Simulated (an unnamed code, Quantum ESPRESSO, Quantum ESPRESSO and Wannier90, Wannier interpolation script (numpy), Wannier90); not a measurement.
**free-standing square V monolayer, spacing 2.68 A: intrinsic Hall effects**

How large a transverse current does the Berry curvature of free-standing square V monolayer, spacing 2.68 A drive, and how does it follow the filling?

Calculated with Quantum ESPRESSO and Wannier90; PBE, plane waves, spinors with spin–orbit coupling; Wannier interpolation.

### 1. Set-up

The cell holds 1 atom: 1 V. Cell: a = 2.680 Å, b = 2.680 Å, c = 14.000 Å, α = 90.0°, β = 90.0°, γ = 90.0°. model lattice. Vacuum lies along c.

 

### 2. Self-consistent run

Without spin–orbit coupling the anomalous Hall conductivity of a collinear magnet vanishes, so the run uses two-component states. It also sets the energy scale for the windows of the Wannier step. With the coupling on, the direction of the moments lowers the symmetry and decides which components may be finite.

Starting order: parallel moments, majority spin along (0.00, 0.00, 1.00).

The input, scf.in:

```
&control
  calculation = 'scf', prefix = 'w', outdir = './tmp', pseudo_dir = './pseudo'
/
&system
  ibrav = 0, nat = 1, ntyp = 1
  ecutwfc = 71
  occupations = 'smearing', smearing = 'fd', degauss = 0.003675
  nbnd = 29
  noncolin = .true., lspinorb = .true.
  starting_magnetization(1) = 0.173, angle1(1) = 0.0000, angle2(1) = 0.0000
/
&electrons
  conv_thr = 1e-09, mixing_beta = 0.4, mixing_mode = 'plain', electron_maxstep = 100
/
CELL_PARAMETERS angstrom
 2.68000000 0.00000000 0.00000000
 0.00000000 2.68000000 0.00000000
 0.00000000 0.00000000 14.00000000
ATOMIC_SPECIES
 V 1.0 V.upf
ATOMIC_POSITIONS crystal
 V 0.00000000 0.00000000 0.50000000
K_POINTS automatic
 8 8 1 0 0 0
```

Started as:

```console
$ OMP_NUM_THREADS=1 mpirun -n 2 pw.x -nk 2 -in scf.in > scf.out
```

The log of the run:

```text
[excerpt: banner, timings and solver notes left out]
Program PWSCF v.7.5 starts
     bravais-lattice index     =            0
     lattice parameter (alat)  =       5.0645  a.u.
     unit-cell volume          =     678.5693 (a.u.)^3
     number of atoms/cell      =            1
     number of atomic types    =            1
     number of electrons       =        13.00
     number of Kohn-Sham states=           29
     kinetic-energy cutoff     =      71.0000  Ry
     charge density cutoff     =     284.0000  Ry
     scf convergence threshold =      1.0E-09
     mixing beta               =       0.4000
     number of iterations used =            8  plain     mixing
     Exchange-correlation= PBE
                           (   1   4   3   4   0   0   0)
     Noncollinear calculation with spin-orbit
     celldm(1)=   5.064466  celldm(2)=   0.000000  celldm(3)=   0.000000
     celldm(4)=   0.000000  celldm(5)=   0.000000  celldm(6)=   0.000000
     crystal axes: (cart. coord. in units of alat)
               a(1) = (   1.000000   0.000000   0.000000 )
               a(2) = (   0.000000   1.000000   0.000000 )
               a(3) = (   0.000000   0.000000   5.223881 )
     reciprocal axes: (cart. coord. in units 2 pi/alat)
               b(1) = (  1.000000  0.000000  0.000000 )
               b(2) = (  0.000000  1.000000  0.000000 )
               b(3) = (  0.000000  0.000000  0.191429 )
     PseudoPot. # 1 for V  read from file:
     ./pseudo/V.upf
     Pseudo is Norm-conserving + core correction, Zval = 13.0
     Generated using ONCVPSP code by D. R. Hamann
     atomic species   valence    mass     pseudopotential
     V                13.00     1.00000     V ( 1.00)
     16 Sym. Ops., with inversion, found
   Cartesian axes
     site n.     atom                  positions (alat units)
         1        V      tau(   1) = (   0.0000000   0.0000000   2.6119403  )
     number of k points=    15  Fermi-Dirac smearing, width (Ry)=  0.0037
                       cart. coord. in units 2pi/alat
        k(    1) = (   0.0000000   0.0000000   0.0000000), wk =   0.0156250
        k(    2) = (   0.0000000   0.1250000   0.0000000), wk =   0.0625000
        k(    3) = (   0.0000000   0.2500000   0.0000000), wk =   0.0625000
        k(    4) = (   0.0000000   0.3750000   0.0000000), wk =   0.0625000
        k(    5) = (   0.0000000  -0.5000000   0.0000000), wk =   0.0312500
        k(    6) = (   0.1250000   0.1250000   0.0000000), wk =   0.0625000
        k(    7) = (   0.1250000   0.2500000   0.0000000), wk =   0.1250000
        k(    8) = (   0.1250000   0.3750000   0.0000000), wk =   0.1250000
[... cut ...]
          k = 0.2500-0.5000 0.0000 (  6872 PWs)   bands (ev):
   -66.2127 -63.6645 -40.5279 -40.2647 -39.8897 -38.0479 -37.5095 -37.2079
    -2.8811  -2.7235  -1.8013  -1.7445  -1.4995  -1.1814  -0.3636   0.7801
     1.0305   1.6362   2.1427   3.5564   3.7293   5.5634   5.9382   7.0620
     7.2205   8.0639   8.6113   8.9190   9.0839
          k = 0.3750 0.3750 0.0000 (  6858 PWs)   bands (ev):
   -66.2009 -63.6524 -40.5414 -40.2564 -39.9533 -38.0540 -37.5804 -37.1986
    -3.3742  -2.3590  -2.2632  -2.0690  -1.1856  -0.4900   0.0497   0.4393
     1.5916   1.7324   2.2873   3.2022   5.6673   6.0615   7.0664   7.9468
     8.0951   8.5909   9.4166   9.4647   9.7081
          k = 0.3750-0.5000 0.0000 (  6870 PWs)   bands (ev):
   -66.1926 -63.6437 -40.5701 -40.2506 -39.9793 -38.0830 -37.6060 -37.1918
    -3.5582  -2.4603  -2.4317  -2.0906  -1.0854  -0.0521   0.0169   0.4102
     1.8626   2.6969   3.5997   4.1079   5.1309   6.0918   7.3570   8.1623
     9.0102   9.0865   9.9108   9.9797  10.6067
          k =-0.5000-0.5000 0.0000 (  6916 PWs)   bands (ev):
   -66.1844 -63.6353 -40.5941 -40.2448 -40.0091 -38.1059 -37.6366 -37.1851
    -3.7968  -2.7079  -2.3210  -2.2975  -0.9814   0.1723   0.1924   0.7782
     1.9849   3.8156   4.3729   4.4723   6.0413   6.1414   8.9301   9.1208
     9.1474   9.2069   9.9036  10.0078  10.7777
     the Fermi energy is    -1.1785 ev
!    total energy              =    -147.40894674 Ry
     estimated scf accuracy    <          1.2E-10 Ry
     smearing contrib. (-TS)   =      -0.00060511 Ry
     internal energy E=F+TS    =    -147.40834163 Ry
     The total energy is F=E-TS. E is the sum of the following terms:
     one-electron contribution =    -349.32787771 Ry
     hartree contribution      =     172.36891282 Ry
     xc contribution           =     -22.84556965 Ry
     ewald contribution        =      52.39619291 Ry
     total magnetization       =     0.00     0.00     3.17 Bohr mag/cell
     absolute magnetization    =     3.17 Bohr mag/cell
     convergence has been achieved in  13 iterations
     XML data file, charge density, pseudopotentials, collected wavefunctions
     Called by init_run:
     Called by electrons:
     Called by c_bands:
     Called by *egterg:
     Called by h_psi:
                                        0.00s GPU  (     451 calls)
     General routines
     Parallel routines
=------------------------------------------------------------------------------=
   JOB DONE.
=------------------------------------------------------------------------------=
=------------------------------------------------------------------------------=
   JOB DONE.
=------------------------------------------------------------------------------=
```

Run time: 52 s. Hardware: 2 MPI ranks of Arm Neoverse V2, shared host; 1.7 min of CPU time.

Numbers from this step:

```
Fermi energy           : -1.179 eV
magnetization          : 0, 0, 3.17 μB
absolute magnetization : 3.17 μB
```

Spin moment in the sphere by atom:

```
atom  x (μB)  y (μB)  z (μB)  size
  V1    0.00    0.00    2.44  2.44
```

The run ends ferromagnetic, in the typed pattern.

### 3. Reference path

A path that lies mostly off the mesh serves as the test of the interpolation.

The input, bands.in:

```
&control
  calculation = 'bands', prefix = 'w', outdir = './tmp', pseudo_dir = './pseudo', verbosity = 'low'
/
&system
  ibrav = 0, nat = 1, ntyp = 1
  ecutwfc = 71
  occupations = 'smearing', smearing = 'fd', degauss = 0.003675
  nbnd = 29
  noncolin = .true., lspinorb = .true.
  starting_magnetization(1) = 0.173, angle1(1) = 0.0000, angle2(1) = 0.0000
/
&electrons
  conv_thr = 1e-09, mixing_beta = 0.4, mixing_mode = 'plain', electron_maxstep = 100, diago_full_acc = .true.
/
CELL_PARAMETERS angstrom
 2.68000000 0.00000000 0.00000000
 0.00000000 2.68000000 0.00000000
 0.00000000 0.00000000 14.00000000
ATOMIC_SPECIES
 V 1.0 V.upf
ATOMIC_POSITIONS crystal
 V 0.00000000 0.00000000 0.50000000
K_POINTS crystal_b
4
 0.00000000 0.00000000 0.00000000 10
 0.00000000 0.50000000 0.00000000 10
 0.50000000 0.50000000 0.00000000 10
 0.00000000 0.00000000 0.00000000 10
```

Started as:

```console
$ OMP_NUM_THREADS=1 mpirun -n 2 pw.x -nk 2 -in bands.in > bands.out
```

The log of the run:

```text
[excerpt: banner, timings and solver notes left out]
[banner, memory and clock lines left out]
     bravais-lattice index     =            0
     lattice parameter (alat)  =       5.0645  a.u.
     unit-cell volume          =     678.5693 (a.u.)^3
     number of atoms/cell      =            1
     number of atomic types    =            1
     number of electrons       =        13.00
     number of Kohn-Sham states=           29
     kinetic-energy cutoff     =      71.0000  Ry
     charge density cutoff     =     284.0000  Ry
     Exchange-correlation= PBE
[...]
-0.0986   0.0084   0.4528   2.0153   2.0952   2.1238   2.5540   3.0235
     3.5266   4.0941   4.2341   4.7664   7.0547
          k = 0.0000 0.0000 0.0000 (  6879 PWs)   bands (ev):
   -66.2997 -63.7547 -40.3282 -40.2121 -39.6023 -37.7219 -37.2787 -37.2233
    -5.9410  -4.6384  -3.7929  -2.6247  -1.3313  -1.0476  -0.5739  -0.5427
    -0.1587   0.0156   0.5233   2.0524   2.0822   2.1730   2.4556   2.9250
     3.4073   3.9561   4.1394   4.6767   6.9361
     XML data file, pseudopotentials, collected wavefunctions
                                        0.00s GPU  (     779 calls)
                                        0.00s GPU  (     779 calls)
```

Elapsed: 64 s, on 2 MPI ranks.

### 4. Non-self-consistent run

This interface needs every point of a uniform mesh, without symmetry, and many empty states for the outer window.

The input, nscf.in:

```
&control
  calculation = 'nscf', prefix = 'w', outdir = './tmp', pseudo_dir = './pseudo', verbosity = 'low'
/
&system
  ibrav = 0, nat = 1, ntyp = 1
  ecutwfc = 71
  occupations = 'smearing', smearing = 'fd', degauss = 0.003675
  nbnd = 89
  noncolin = .true., lspinorb = .true.
  starting_magnetization(1) = 0.173, angle1(1) = 0.0000, angle2(1) = 0.0000
  nosym = .true., noinv = .true.
/
&electrons
  conv_thr = 1e-09, mixing_beta = 0.4, mixing_mode = 'plain', electron_maxstep = 100, diago_full_acc = .true.
/
CELL_PARAMETERS angstrom
 2.68000000 0.00000000 0.00000000
 0.00000000 2.68000000 0.00000000
 0.00000000 0.00000000 14.00000000
ATOMIC_SPECIES
 V 1.0 V.upf
ATOMIC_POSITIONS crystal
 V 0.00000000 0.00000000 0.50000000
K_POINTS crystal
25
 0.0000000000 0.0000000000 0.0000000000 0.04000000
 0.0000000000 0.2000000000 0.0000000000 0.04000000
 0.0000000000 0.4000000000 0.0000000000 0.04000000
 ... (the rest of the uniform mesh)
```

Started as:

```console
$ OMP_NUM_THREADS=1 mpirun -n 2 pw.x -nk 2 -in nscf.in > nscf.out
```

The log of the run:

```text
[excerpt: banner, timings and solver notes left out]
[banner, memory and clock lines left out]
     bravais-lattice index     =            0
     lattice parameter (alat)  =       5.0645  a.u.
     unit-cell volume          =     678.5693 (a.u.)^3
     number of atoms/cell      =            1
     number of atomic types    =            1
     number of electrons       =        13.00
     number of Kohn-Sham states=           89
     kinetic-energy cutoff     =      71.0000  Ry
     charge density cutoff     =     284.0000  Ry
[...]
20.5128  20.5547  21.1203  21.1391  21.1565  21.1593  21.3654  21.4125
    21.7811  21.8023  21.8802  22.3030  23.3205  24.5706  24.6046  24.6196
    25.8940  25.9057  25.9669  26.1447  26.6898  26.7365  26.8042  26.8130
    27.4762  27.4832  28.0807  28.2028  28.6760  29.0119  29.0385  29.0860
    29.6322
     the Fermi energy is    -1.2262 ev
     (compare with:    -1.1785 eV, computed in scf)
     XML data file, pseudopotentials, collected wavefunctions
                                        0.00s GPU  (     617 calls)
                                        0.00s GPU  (     617 calls)
```

Wall time 3.4 min (2 MPI ranks); 6.8 min of CPU time.

### 5. Overlaps, projections and spin matrices

Overlaps between neighbouring points give spreads and the position operator; the spin matrices serve the spin current.

The input, pw2wan.in:

```
&inputpp
  outdir = './tmp', prefix = 'w', seedname = 'w'
  write_mmn = .true., write_amn = .true., write_spn = .true., spn_formatted = .true.
/
```

Started as:

```console
$ OMP_NUM_THREADS=1 mpirun -n 2 pw2wannier90.x -in pw2wan.in > pw2wannier90.out
```

The log of the run:

```text
[excerpt: banner, timings and solver notes left out]
[banner, memory and clock lines left out]
     Reading nscf_save data
     ./tmp/w.save/
     IMPORTANT: XC functional enforced from input :
     Exchange-correlation= PBE
                           (   1   4   3   4   0   0   0)
     Any further DFT definition will be discarded
     Please, verify this is what you really want
     Reading collected, re-writing distributed wavefunctions
      Spin CASE ( non-collinear )
  Wannier mode is: standalone
  -----------------
  *** Reading nnkp
  -----------------
[...]
0.000000    0.000000    2.611940  1  1  1    1.000000
[... cut ...]
  *** Compute  A projections
  Number of local k points =       25
  AMN calculated
  ---------------
  *** Compute  M
  ---------------
  Number of local k points =       25
  MMN calculated
  ------------------
  *** Compute  Spin
  ------------------
  Number of local k points =       25
  SPIN calculated
  *** Orbital terms are not computed
  *** SHC terms are not computed
  ----------------
  *** Write bands
  ----------------
  *** Plot info is not printed
  *** Parity info is not printed
  ------------
  *** Stop pp
  ------------
     Internal routines:
     Internal routines:
```

It took 32 s on 2 MPI ranks; 63 s of CPU time.

### 6. Wannier90

The subspace is chosen for smoothness across the zone with the frozen states kept; with no localisation steps the functions are the projections of the trial orbitals on that subspace.

The input, w.win:

```
num_wann = 18
num_bands = 81
exclude_bands = 1-8
dis_win_max = 26.22
dis_froz_max = 1.82
dis_num_iter = 100
dis_conv_tol = 1e-7
dis_mix_ratio = 0.8
num_iter = 0
conv_tol = 1e-6
conv_window = 4
num_print_cycles = 50
guiding_centres = true
spinors = true
spn_formatted = true
write_u_matrices = true
begin projections
f=0.000000,0.000000,0.500000:s;p;d
end projections
begin unit_cell_cart
ang
 2.68000000 0.00000000 0.00000000
 0.00000000 2.68000000 0.00000000
 0.00000000 0.00000000 14.00000000
end unit_cell_cart
begin atoms_frac
V 0.00000000 0.00000000 0.50000000
end atoms_frac
mp_grid = 5 5 1
begin kpoints
 0.0000000000 0.0000000000 0.0000000000
 0.0000000000 0.2000000000 0.0000000000
 0.0000000000 0.4000000000 0.0000000000
 ... (the rest of the uniform mesh)
end kpoints
```

Started as:

```console
$ OMP_NUM_THREADS=1 mpirun -n 2 wannier90.x w > wannier90.out
```

The log of the run:

```text
[excerpt: banners, tables of k-points and intermediate centres left out]
                                    SYSTEM
                                    ------
                              Lattice Vectors (Ang)
                    a_1     2.680000   0.000000   0.000000
                    a_2     0.000000   2.680000   0.000000
                    a_3     0.000000   0.000000  14.000000
                   Unit Cell Volume:     100.55360  (Ang^3)
                        Reciprocal-Space Vectors (Ang^-1)
                    b_1     2.344472   0.000000   0.000000
                    b_2     0.000000   2.344472   0.000000
                    b_3     0.000000   0.000000   0.448799
 *----------------------------------------------------------------------------*
 |   Site       Fractional Coordinate          Cartesian Coordinate (Ang)     |
 +----------------------------------------------------------------------------+
 | v    1   0.00000   0.00000   0.50000   |    0.00000   0.00000   7.00000    |
 *----------------------------------------------------------------------------*
                                ------------
                                K-POINT GRID
                                ------------
             Grid size =  5 x  5 x  1      Total points =   25
 *---------------------------------- MAIN ------------------------------------*
 |  Number of Wannier Functions               :                18             |
 |  Number of Objective Wannier Functions     :                18             |
 |  Number of input Bloch states              :                81             |
 |  Output verbosity (1=low, 5=high)          :                 1             |
[... cut ...]
 |  Iter     Omega_I(i-1)      Omega_I(i)      Delta (frac.)    Time   |<-- DIS
 +---------------------------------------------------------------------+<-- DIS
[... further iterations ...]
             <<<      Delta < 1.000E-07  over  3 iterations     >>>
             <<< Disentanglement convergence criteria satisfied >>>
        Final Omega_I    18.36078975 (Ang^2)
 +----------------------------------------------------------------------------+
 Writing checkpoint file w.chk... done
 *------------------------------- WANNIERISE ---------------------------------*
[... further iterations ...]
 | Iter  Delta Spread     RMS Gradient      Spread (Ang^2)  |<-- CONV
 +--------------------------------------------------------------------+<-- CONV
 Initial State
      0     0.296E+02     0.0000000000       29.5708194552  <-- CONV
 Final State
  WF centre and spread    1  (  0.000000, -0.000000,  7.000000 )     2.27791999
  WF centre and spread    2  ( -0.000000,  0.000000,  7.000000 )     2.32056720
  WF centre and spread    3  ( -0.000000, -0.000000,  7.000000 )     3.28045879
  WF centre and spread    4  (  0.000000,  0.000000,  7.000000 )     2.74697251
  WF centre and spread    5  (  0.000000, -0.000000,  7.000000 )     2.61412215
  WF centre and spread    6  ( -0.000000, -0.000000,  7.000000 )     2.67745895
  WF centre and spread    7  ( -0.000000,  0.000000,  7.000000 )     2.61412215
  WF centre and spread    8  ( -0.000000,  0.000000,  7.000000 )     2.67745895
  WF centre and spread    9  (  0.000000, -0.000000,  7.000000 )     0.81036700
  WF centre and spread   10  (  0.000000,  0.000000,  7.000000 )     1.04016385
  WF centre and spread   11  ( -0.000000,  0.000000,  7.000000 )     0.82356639
  WF centre and spread   12  ( -0.000000,  0.000000,  7.000000 )     0.98214440
  WF centre and spread   13  ( -0.000000, -0.000000,  7.000000 )     0.82356639
  WF centre and spread   14  (  0.000000,  0.000000,  7.000000 )     0.98214440
  WF centre and spread   15  (  0.000000,  0.000000,  7.000000 )     0.65225610
  WF centre and spread   16  ( -0.000000,  0.000000,  7.000000 )     0.66250072
  WF centre and spread   17  (  0.000000, -0.000000,  7.000000 )     0.75790132
  WF centre and spread   18  ( -0.000000, -0.000000,  7.000000 )     0.82712820
  Sum of centres and spreads ( -0.000000,  0.000000,126.000000 )    29.57081946
         Spreads (Ang^2)       Omega I      =    18.360789750
        ================       Omega D      =     0.000058610
                               Omega OD     =    11.209971095
    Final Spread (Ang^2)       Omega Total  =    29.570819455
 Writing checkpoint file w.chk... done
 *---------------------------------------------------------------------------*
 |                               PLOTTING                                    |
 *---------------------------------------------------------------------------*
 All done: wannier90 exiting
```

Numbers from this step:

```yaml
gauge_invariant_spread: 18.36 Å²
diagonal_spread: 5.86e-5 Å²
off_diagonal_spread: 11.21 Å²
total_spread: 29.57 Å²
```

[end of part 1 of 2]

[Logs and program files are shortened in this print: banners, set-up blocks, solver, clock and traceback lines can be left out without a mark of their own.]

[Logs are printed without paths, hosts, clocks, repeated set-up lines and the standing remarks that a program may print on its own settings, such as how far it seeks lower states.]

[Hosts, paths, dates, database ids (printed as entryN), source tags and the programs' standing remarks are cut or masked in the printed files.]

[Where a cell is said to come from a database of computed structures, the database is the Materials Project.]

[Lattice constants of own cells that a recipe calls measured were typed without a cited source.]
